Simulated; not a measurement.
# 1T-SrI2 monolayer in a perpendicular field

Wanted: the out-of-plane response of the 1T-SrI2 monolayer. A positive field points along +c.

Main program and level: unnamed code; plane-wave DFT, PBE-D3(BJ), built-in PAW, in the first sound run; inputs show where later runs differ.

### Step 1. The structure

The cell holds 3 atoms: 2 I and 1 Sr. Cell: a = 4.522 Å, b = 4.522 Å, c = 38.812 Å, α = 90.0°, β = 90.0°, γ = 120.0°. Vacuum lies along c.

### Step 2. Relaxation

The starting cell is a guess, so the in-plane lattice and the atoms are relaxed first, with the slab cut off from its images along the normal.

File input.yaml:

```yaml
crystal:
  lattice:
    - [4.522365, 0.0, 0.0]
    - [-2.2611825, 3.9164829752, 0.0]
    - [0.0, 0.0, 38.8123622131]
  atoms:
    - { symbol: I, position: [0.6666666667, 0.3333333333, 0.4495990196] }
    - { symbol: Sr, position: [0.0, 0.0, 0.5] }
    - { symbol: I, position: [0.3333333333, 0.6666666667, 0.5504009804] }
  periodic: [true, true, false]
kpoints:
  mp_grid: { grid: [12, 12, 1] }
hamiltonian:
  xc: pbe
  dispersion: d3bj
scf:
  occupations: { method: fermi_dirac, width: 0.05 }
  convergence: { dr2_threshold: 1.0e-09 }
relax:
  f_tol: 0.004
  max_steps: 90
  cell: {}
output:
  write_potential: true
  write_density: true
  volumetric_format: npy
```

On the command line:

```console
dft run input.yaml --threads 4 --pin off --max-ram 6144MiB --backend cpu --events-out ev --progress --plain --runs-dir out
```

Numbers of over 12 decimals in the logs are rounded to 6 here.

Output:

```text
Warning: relax.cell: scf.convergence.dr2_threshold = 1e-9 eV is looser than the 1.54995647362e-10 eV advised for a relaxation that steers and ends on the stress (1e-10 eV for each atom of the cell: 3, times the square of relax.cell.stress_2d_tol = 0.05 N/m over 13.9 Å (the atoms' height at the walk's start and 5 Å past either face), 3.594e-2 GPa, over a crystal's default 0.05). What an SCF threshold leaves in a stress goes as its square root, and in the free energy as the threshold itself, and one threshold admits the most on a small cell: [figures from the program's tests cut] Set scf.convergence.dr2_threshold to 1.54995647362e-10 eV or tighter. [rest of the remark cut]
Engine: dft, x86_64-unknown-linux-gnu
Pseudopotentials: kind: paw
Pseudopotential: I, paw, valence charge 17, recommended cutoff 420 eV (normal), I.paw
Pseudopotential: Sr, paw, valence charge 10, recommended cutoff 420 eV (normal), Sr.paw
Functional definition: PBE
  parameter kappa = 0.804
  parameter beta = 0.066725
  exchange = pbe_x(kappa = kappa, mu = beta*pi^2/3)
  correlation = pbe_c(beta = beta)
Crystal: 3 atoms, lattice volume = 687.435 Å³
Basis set: ecut = 420 eV, 13443 PW (Γ), exchange–correlation on 64×64×540 points (8 copies of the dense FFT grid, shifted against one another)
Bands: 27, of which v1, the nominal top of the filled ones, is band 22 counted from 1 (21 counted from 0)
Symmetry: 12 space group operations
Space group: P-3m1 (ITA 164), of the structure as read, at distance tolerance 8.8e-5 Å
k-points: 19 of 144
Non-local potential: I, projectors of the file, l = 0: 2, l = 1: 2, l = 2: 2, l = 3: 2
Non-local potential: Sr, projectors of the file, l = 0: 3, l = 1: 2, l = 2: 2
PAW form: soft (Blöchl's): semilocal exchange-correlation on the pseudo side does not see the compensation charge
PAW one-centre angular grid: I, 590 points (default); XC on 64 Gauss nodes
PAW one-centre angular grid: Sr, 110 points (default); XC on 64 Gauss nodes
Initial density: superposition of atomic densities (neutral atoms: chi_scale 0, normalization atom), corrected by the library's trained network
Initial wavefunctions: pseudopotential atomic-orbital guess
Functional: x = pbe(κ = 0.804, μ = 0.219515), c = pbe(β = 0.066725)
SCF iter   1: F=—  HF=-18575.715381 eV  |F-HF|=—  |Δ(HF+E_count)|=         —  Δρ=2.80e-4  dr2=1.49e-3  ethr=1.77e-3  ⟨swp⟩=22.5  Hψ=4985  notcnv=0  defer=2
preconditioner: auto → Resta (q_TF=auto, 1.726 Å⁻¹)  ε∞=1.4  [insulator: Δε(μ)=3.802 eV  Ē_g=9.052 eV  σ=0.050 eV  W_gap=1.00  n_scr=62 (ndim 8)  ℏωp=5.7 eV  f_vac=0.797  D(μ)=0.00/eV (n_scr^D=0)  ε∞_Penn≈1.4  vacuum switching on, ρ_ref=5.9e-3 e/Å³]
SCF iter   2: F=—  HF=-18575.718186 eV  |F-HF|=—  |Δ(HF+E_count)|=   2.80e-3  Δρ=1.79e-4  dr2=6.90e-4  ethr=3.39e-6  ⟨swp⟩=4.4  Hψ=1642  notcnv=0  defer=18
SCF iter   3: F=—  HF=-18575.718371 eV  |F-HF|=—  |Δ(HF+E_count)|=   1.86e-4  Δρ=8.19e-5  dr2=7.37e-5  ethr=1.57e-6  ⟨swp⟩=2.4  Hψ=688  notcnv=0  defer=19
SCF iter   4: F=—  HF=-18575.718547 eV  |F-HF|=—  |Δ(HF+E_count)|=   1.76e-4  Δρ=3.15e-5  dr2=1.08e-5  ethr=1.67e-7  ⟨swp⟩=2.8  Hψ=765  notcnv=0  defer=19
SCF iter   5: F=—  HF=-18575.718564 eV  |F-HF|=—  |Δ(HF+E_count)|=   1.63e-5  Δρ=9.36e-6  dr2=1.13e-6  ethr=2.45e-8  ⟨swp⟩=3.1  Hψ=985  notcnv=0  defer=19
SCF iter   6: F=—  HF=-18575.718645 eV  |F-HF|=—  |Δ(HF+E_count)|=   8.19e-5  Δρ=2.44e-6  dr2=3.77e-8  ethr=2.56e-9  ⟨swp⟩=2.6  Hψ=731  notcnv=0  defer=19
SCF iter   7: F=-18575.718646 eV  HF=-18575.718646 eV  |F-HF|=9.64e-10  |Δ(HF+E_count)|=   1.18e-7  Δρ=2.48e-7  dr2=5.92e-10  ethr=2.27e-12  ⟨swp⟩=12.1  Hψ=4641  notcnv=0
SCF 1 converged in 7 iterations: F = -18575.718646 eV  dr2 = 5.92e-10
  greatest PAW one-centre occupation: 0.999 electrons in one spin orbital (limit 2), on the I atom at site 2 (counted from 0), in its partial waves of l = 2
relax step   1: F+E_penalty+E_count = -18575.71864561 eV  Δ(F+E_penalty+E_count) = +0.000e0 eV  max|allowed force component| = 8.777e-2 eV/Å  Δτ_max = 0.0000 Å  P = +0.719 N/m  Ω = 687.435 Å³  fix = [c, alpha, beta]  reactions: c +0.000 N/m  (7 SCF iters, accepted)
Crystal: 3 atoms, lattice volume = 703.134 Å³
Basis set: ecut = 420 eV, 13815 PW (Γ), exchange–correlation on 64×64×540 points (8 copies of the dense FFT grid, shifted against one another)
Initial density: handed on by an earlier stage of this run
Initial wavefunctions: those handed on with the density
iter 1 solved again at ethr=1.14e-5 eV; its pass at ethr=3.10e-3 eV (dr2=5.04e-3 eV) is discarded
SCF iter   1: F=—  HF=-18575.740453 eV  |F-HF|=—  |Δ(HF+E_count)|=         —  Δρ=6.91e-4  dr2=4.31e-3  ethr=1.14e-5  ⟨swp⟩=3.8  Hψ=4256  notcnv=0
preconditioner: auto → Resta (q_TF=auto, 1.719 Å⁻¹)  ε∞=1.4  [insulator: Δε(μ)=3.922 eV  Ē_g=9.057 eV  σ=0.050 eV  W_gap=1.00  n_scr=74 (ndim 8)  ℏωp=5.6 eV  f_vac=0.800  D(μ)=0.00/eV (n_scr^D=0)  ε∞_Penn≈1.4  vacuum switching on, ρ_ref=5.9e-3 e/Å³]
SCF iter   2: F=—  HF=-18575.739828 eV  |F-HF|=—  |Δ(HF+E_count)|=   6.25e-4  Δρ=3.22e-4  dr2=7.43e-4  ethr=9.81e-6  ⟨swp⟩=2.3  Hψ=686  notcnv=0
SCF iter   3: F=—  HF=-18575.739775 eV  |F-HF|=—  |Δ(HF+E_count)|=   5.37e-5  Δρ=1.66e-4  dr2=1.80e-4  ethr=1.69e-6  ⟨swp⟩=2.9  Hψ=747  notcnv=0
SCF iter   4: F=—  HF=-18575.739783 eV  |F-HF|=—  |Δ(HF+E_count)|=   7.89e-6  Δρ=2.46e-5  dr2=3.21e-6  ethr=4.08e-7  ⟨swp⟩=2.6  Hψ=734  notcnv=0
SCF iter   5: F=—  HF=-18575.739855 eV  |F-HF|=—  |Δ(HF+E_count)|=   7.28e-5  Δρ=8.76e-6  dr2=4.04e-7  ethr=7.29e-9  ⟨swp⟩=2.8  Hψ=1067  notcnv=0
SCF iter   6: F=—  HF=-18575.739855 eV  |F-HF|=—  |Δ(HF+E_count)|=   3.56e-8  Δρ=2.38e-6  dr2=1.62e-8  ethr=9.18e-10  ⟨swp⟩=2.6  Hψ=959  notcnv=0
SCF iter   7: F=—  HF=-18575.739855 eV  |F-HF|=—  |Δ(HF+E_count)|=   1.40e-8  Δρ=4.61e-7  dr2=1.18e-9  ethr=3.68e-11  ⟨swp⟩=2.7  Hψ=975  notcnv=0
SCF iter   8: F=-18575.739855 eV  HF=-18575.739855 eV  |F-HF|=1.09e-11  |Δ(HF+E_count)|=  6.04e-10  Δρ=1.29e-7  dr2=1.12e-10  ethr=2.27e-12  ⟨swp⟩=11.9  Hψ=3592  notcnv=0
SCF 2 converged in 8 iterations: F = -18575.739855 eV  dr2 = 1.12e-10
relax step   2: F+E_penalty+E_count = -18575.73985527 eV  Δ(F+E_penalty+E_count) = -2.121e-2 eV  max|allowed force component| = 1.986e-2 eV/Å  Δτ_max = 0.0571 Å  P = +0.678 N/m  Ω = 703.134 Å³  energy of the carried Pulay correction = -1.899e-4 eV  fix = [c, alpha, beta]  reactions: c +0.000 N/m  (8 SCF iters, accepted)
Crystal: 3 atoms, lattice volume = 730.327 Å³
Basis set: ecut = 420 eV, 14319 PW (Γ), exchange–correlation on 64×64×540 points (8 copies of the dense FFT grid, shifted against one another)
iter 1 solved again at ethr=8.33e-6 eV; its pass at ethr=3.10e-3 eV (dr2=3.66e-3 eV) is discarded
SCF iter   1: F=—  HF=-18575.757029 eV  |F-HF|=—  |Δ(HF+E_count)|=         —  Δρ=6.95e-4  dr2=3.09e-3  ethr=8.33e-6  ⟨swp⟩=4.8  Hψ=4789  notcnv=0
preconditioner: auto → Resta (q_TF=auto, 1.708 Å⁻¹)  ε∞=1.4  [insulator: Δε(μ)=4.128 eV  Ē_g=9.053 eV  σ=0.050 eV  W_gap=1.00  n_scr=74 (ndim 8)  ℏωp=5.5 eV  f_vac=0.803  D(μ)=0.00/eV (n_scr^D=0)  ε∞_Penn≈1.4  vacuum switching on, ρ_ref=5.9e-3 e/Å³]
SCF iter   2: F=—  HF=-18575.756827 eV  |F-HF|=—  |Δ(HF+E_count)|=   2.02e-4  Δρ=3.45e-4  dr2=7.02e-4  ethr=7.03e-6  ⟨swp⟩=1.9  Hψ=589  notcnv=0
SCF iter   3: F=—  HF=-18575.756959 eV  |F-HF|=—  |Δ(HF+E_count)|=   1.32e-4  Δρ=1.04e-4  dr2=2.48e-4  ethr=1.60e-6  ⟨swp⟩=3.9  Hψ=1008  notcnv=0
SCF iter   4: F=—  HF=-18575.756911 eV  |F-HF|=—  |Δ(HF+E_count)|=   4.74e-5  Δρ=2.58e-5  dr2=4.03e-6  ethr=5.63e-7  ⟨swp⟩=3.1  Hψ=1009  notcnv=0
SCF iter   5: F=—  HF=-18575.756983 eV  |F-HF|=—  |Δ(HF+E_count)|=   7.14e-5  Δρ=5.12e-6  dr2=1.41e-7  ethr=9.16e-9  ⟨swp⟩=3.0  Hψ=797  notcnv=0
SCF iter   6: F=—  HF=-18575.756983 eV  |F-HF|=—  |Δ(HF+E_count)|=   1.55e-7  Δρ=1.63e-6  dr2=9.09e-9  ethr=3.21e-10  ⟨swp⟩=3.5  Hψ=1203  notcnv=0
SCF iter   7: F=-18575.756983 eV  HF=-18575.756983 eV  |F-HF|=9.75e-10  |Δ(HF+E_count)|=   2.27e-8  Δρ=2.69e-7  dr2=4.02e-10  ethr=2.27e-12  ⟨swp⟩=12.8  Hψ=3784  notcnv=0
SCF 3 converged in 7 iterations: F = -18575.756983 eV  dr2 = 4.02e-10
relax step   3: F+E_penalty+E_count = -18575.75698301 eV  Δ(F+E_penalty+E_count) = -1.713e-2 eV  max|allowed force component| = 7.354e-2 eV/Å  Δτ_max = 0.0627 Å  P = +0.401 N/m  Ω = 730.327 Å³  energy of the carried Pulay correction = -5.090e-4 eV  fix = [c, alpha, beta]  reactions: c +0.000 N/m  (7 SCF iters, accepted)
[...]
relax step   4: F+E_penalty+E_count = -18575.76196415 eV  Δ(F+E_penalty+E_count) = -4.981e-3 eV  max|allowed force component| = 1.969e-2 eV/Å  Δτ_max = 0.0034 Å  P = +0.008 N/m  Ω = 745.732 Å³  energy of the carried Pulay correction = -6.845e-4 eV  fix = [c, alpha, beta]  reactions: c +0.000 N/m  (7 SCF iters, accepted)
[...]
relax step   5: F+E_penalty+E_count = -18575.76220765 eV  Δ(F+E_penalty+E_count) = -2.435e-4 eV  max|allowed force component| = 9.154e-5 eV/Å  Δτ_max = 0.0113 Å  P = +0.015 N/m  Ω = 748.623 Å³  energy of the carried Pulay correction = -7.170e-4 eV  fix = [c, alpha, beta]  reactions: c +0.000 N/m  (6 SCF iters, accepted)
Initial wavefunctions: pseudopotential atomic-orbital guess (no wavefunctions were taken with the density)
iter 1 solved again at ethr=5.77e-6 eV; its pass at ethr=3.10e-3 eV (dr2=2.54e-3 eV) is discarded
SCF iter   1: F=—  HF=-18575.717036 eV  |F-HF|=—  |Δ(HF+E_count)|=         —  Δρ=4.09e-4  dr2=5.18e-5  ethr=5.77e-6  ⟨swp⟩=4.6  Hψ=6430  notcnv=0
preconditioner: auto → Resta (q_TF=auto, 1.701 Å⁻¹)  ε∞=1.4  [insulator: Δε(μ)=4.210 eV  Ē_g=8.989 eV  σ=0.050 eV  W_gap=1.00  n_scr=74 (ndim 8)  ℏωp=5.4 eV  f_vac=0.803  D(μ)=0.00/eV (n_scr^D=0)  ε∞_Penn≈1.4  vacuum switching on, ρ_ref=5.9e-3 e/Å³]
SCF iter   2: F=—  HF=-18575.747284 eV  |F-HF|=—  |Δ(HF+E_count)|=   3.02e-2  Δρ=2.05e-4  dr2=1.92e-5  ethr=1.18e-7  ⟨swp⟩=3.2  Hψ=1021  notcnv=0  defer=1
SCF iter   3: F=—  HF=-18575.757300 eV  |F-HF|=—  |Δ(HF+E_count)|=   1.00e-2  Δρ=1.10e-4  dr2=3.52e-6  ethr=4.35e-8  ⟨swp⟩=3.2  Hψ=863  notcnv=0  defer=1
SCF iter   4: F=—  HF=-18575.761985 eV  |F-HF|=—  |Δ(HF+E_count)|=   4.68e-3  Δρ=3.66e-5  dr2=7.79e-7  ethr=7.99e-9  ⟨swp⟩=3.2  Hψ=848  notcnv=0  defer=1
SCF iter   5: F=—  HF=-18575.762818 eV  |F-HF|=—  |Δ(HF+E_count)|=   8.33e-4  Δρ=1.51e-6  dr2=1.02e-8  ethr=1.77e-9  ⟨swp⟩=3.4  Hψ=835  notcnv=0  defer=1
SCF iter   6: F=-18575.762822 eV  HF=-18575.762822 eV  |F-HF|=8.46e-8  |Δ(HF+E_count)|=   4.02e-6  Δρ=2.91e-7  dr2=7.98e-10  ethr=2.27e-12  ⟨swp⟩=18.6  Hψ=5139  notcnv=0
SCF 6 converged in 6 iterations: F = -18575.762822 eV  dr2 = 7.98e-10
relax step   6: F+E_penalty+E_count = -18575.76282207 eV  Δ(F+E_penalty+E_count) = -6.144e-4 eV  max|allowed force component| = 1.301e-4 eV/Å  Δτ_max = 0.0000 Å  P = +0.013 N/m  Ω = 748.623 Å³  fix = [c, alpha, beta]  reactions: c +0.000 N/m  stress off target by 1.30e-2 N/m on what of the cell is left free  SCF on the basis re-selected at this cell (its energy is not comparable with the rows above)  (6 SCF iters)
basis re-selected at this cell: Δ(F+E_penalty+E_count) = -6.144e-4 eV, ΔP = -0.002 N/m vs the last step (what re-selecting the basis moved, of the pressure what is left beyond the Pulay correction that the steps carried, after the strain that the cell walked since its last selection, with what the two solves' SCF thresholds leave and, on support functions, any second-order correction that the steps lacked; it is no m [...]
WARN: The output density's exchange-correlation potential varies sharply where the density is thin. Do not read a vacuum level from v_tot or v_xc, or from such a field of the output density. On a cell that repeats whose density bears no net charge and no dipole along the vacuum's axis use v_es (v_loc + v_h of the components); under efield.dipole_correction with no amplitude use v_es + v_field, which holds any externa [...]
SCF converged after 6 iterations
Free energy (F): -18575.762822 eV
Harris-Foulkes:  -18575.762822 eV  (|F-HF|=8.46e-8)
Internal energy: -18575.762822 eV  (E = F + TS)
E sigma→0 (E₀):  -18575.762822 eV
Fermi energy:    -4.734663 eV
--- Per-component energies (eV) ---
  E_band       = -1373.607839
  E_kinetic    = 622.057110
  E_local      = -75501.197717  (includes V_loc(G=0)·N_el)
  E_nonlocal   = 21.457573
  E_hartree    = 37389.659408
  E_xc         = -429.321843
  E_vxc        = -418.990471  (∫ρ·V_xc dr)
  E_paw        = -12328.567809  (= ΣΔE_a)
  E_vpaw       = -876.255240  (= ΣTr[D̂ρ^β])
  E_aug_tail   = -0.000030  (compensation charges beyond the density's cutoff)
  E_ewald      = 31650.706728
  E_disp       = -0.556242  (pairwise vdW)
  E_smearing   = -0.000000  (= −TS)
  E_closure    = 0.000000  (closes the sum)
  Σ components = -18575.762822   (vs F -18575.762822, Δ=0.00e0)
--- Forces (eV/Å), atoms counted from 1 ---
  atom   1  I      0.00000000     0.00000000     0.00013010
  atom   2  Sr     0.00000000     0.00000000     0.00000000
  atom   3  I      0.00000000    -0.00000000    -0.00013010
  max |Σ_I F_I| component: 1.16e-18 eV/Å
--- 2D stress c σ (N/m, compression-positive) ---
        0.013002      -0.000000      -0.000000
       -0.000000       0.013002      -0.000000
       -0.000000      -0.000000       0.000000
  P = ½ c Tr σ = 0.0130 N/m
--- Band table (eV; the first three rows and the last of 19) ---
  k-point 0: bands = [... 18 lower, -7.4755, -7.0764, -6.8488, -6.8488, -2.2386, -1.6939 (-1.6939°), -1.6939 (-1.6939°), -1.4402, ... 1 higher]
  k-point 1: bands = [... 18 lower, -7.4741, -7.0168, -6.9808, -6.8829, -2.0697, -1.7810 (-1.7810°), -1.6104 (-1.6104°), -1.4259, ... 1 higher]
  k-point 2: bands = [... 18 lower, -7.4707, -7.2875, -6.9720, -6.9611, -2.0807, -1.5106 (-1.5106°), -1.3810 (-1.3810°), -1.3430, ... 1 higher]
  k-point 18: bands = [... 18 lower, -8.0322, -7.5246, -7.4079, -7.4079, -1.3806, -1.2879, -1.2879, 0.0466, ... 1 higher]
  ° read free of the cell's end (the report's vacuum.weakly_bound_levels)
--- Relaxed structure (5 steps of the walk, 5 accepted, 1 SCFs on fresh bases) ---
  F+E_penalty+E_count = -18575.76282207 eV   max|allowed force component| = 1.301e-4 eV/Å   (the final SCF, on the basis selected at the relaxed cell)
  cell:  # Å, volume = 748.6227 Å³
    - [4.719339, 0, 0]
    - [-2.359669, 4.087067, 0]
    - [0, 0, 38.8123622131]
  atoms:
    - { symbol: I, position: [0.666667, 0.333333, 0.452889] }
    - { symbol: Sr, position: [0, 0, 0.5] }
    - { symbol: I, position: [0.333333, 0.666667, 0.547111] }
```

Wall time 28 s (4 threads of Intel Xeon Platinum 8375C at 2.90GHz (Ice Lake), shared host); peak memory 1.3 GiB; 1.8 min of CPU time.

Step by step:

| step | energy less that of the first step (eV) | largest force component (eV/Å) | volume (Å³) |
| --- | --- | --- | --- |
| 1 | 0.0000 | 0.0878 | 687.44 |
| 2 | -0.0212 | 0.0199 | 703.13 |
| 3 | -0.0383 | 0.0735 | 730.33 |
| 4 | -0.0433 | 0.0197 | 745.73 |
| 5 | -0.0436 | 0.0001 | 748.62 |
| 6* | -0.0442 | 0.0001 | 748.62 |

Relaxation steps marked * repeat the geometry before them on a plane-wave basis chosen anew for their cell, so energy and pressure can jump there.

Forces are held to the 12 operations that the run works with; a distortion that breaks them can't arise in this run.

| cell as run | before | after | change |
| --- | --- | --- | --- |
| a (Å) | 4.522 | 4.719 | +4.4 % |
| b (Å) | 4.522 | 4.719 | +4.4 % |

The atoms that moved most (Å, along periodic axes as changes of fractional coordinates times the final cell, across vacuum about the mean position):

| atom | dx | dy | dz | length |
| --- | --- | --- | --- | --- |
| I1 | 0.000 | 0.000 | 0.128 | 0.128 |
| I3 | 0.000 | 0.000 | -0.128 | 0.128 |

The relaxed structure:

```cif
data_structure
_symmetry_space_group_name_H-M 'P 1'
_symmetry_Int_Tables_number 1
_cell_length_a 4.7193
_cell_length_b 4.7193
_cell_length_c 38.8124
_cell_angle_alpha 90.000
_cell_angle_beta 90.000
_cell_angle_gamma 120.000
_cell_volume 748.62
loop_
_atom_site_label
_atom_site_type_symbol
_atom_site_fract_x
_atom_site_fract_y
_atom_site_fract_z
_atom_site_occupancy
I1 I 0.66667 0.33333 0.45289 1
Sr2 Sr 0.00000 0.00000 0.50000 1
I3 I 0.33333 0.66667 0.54711 1
```

This step gave:

* gap on the k-mesh: 4.208 eV

The lattice constant a goes from 4.522 to 4.719 Å.

(Part 1 of 4 ends here.)

[Logs are printed without paths, hosts, clocks, repeated set-up lines and the standing remarks that a program may print on its own settings, such as how far it seeks lower states.]

[Hosts, paths, dates, database ids (printed as entryN), source tags and the programs' standing remarks are cut or masked in the printed files.]

[Maps of the electrostatic potential energy from the program leave out the sawtooth potential of an applied field or a dipole correction, so their vacuum need not be flat; planar profiles and work functions include it.]
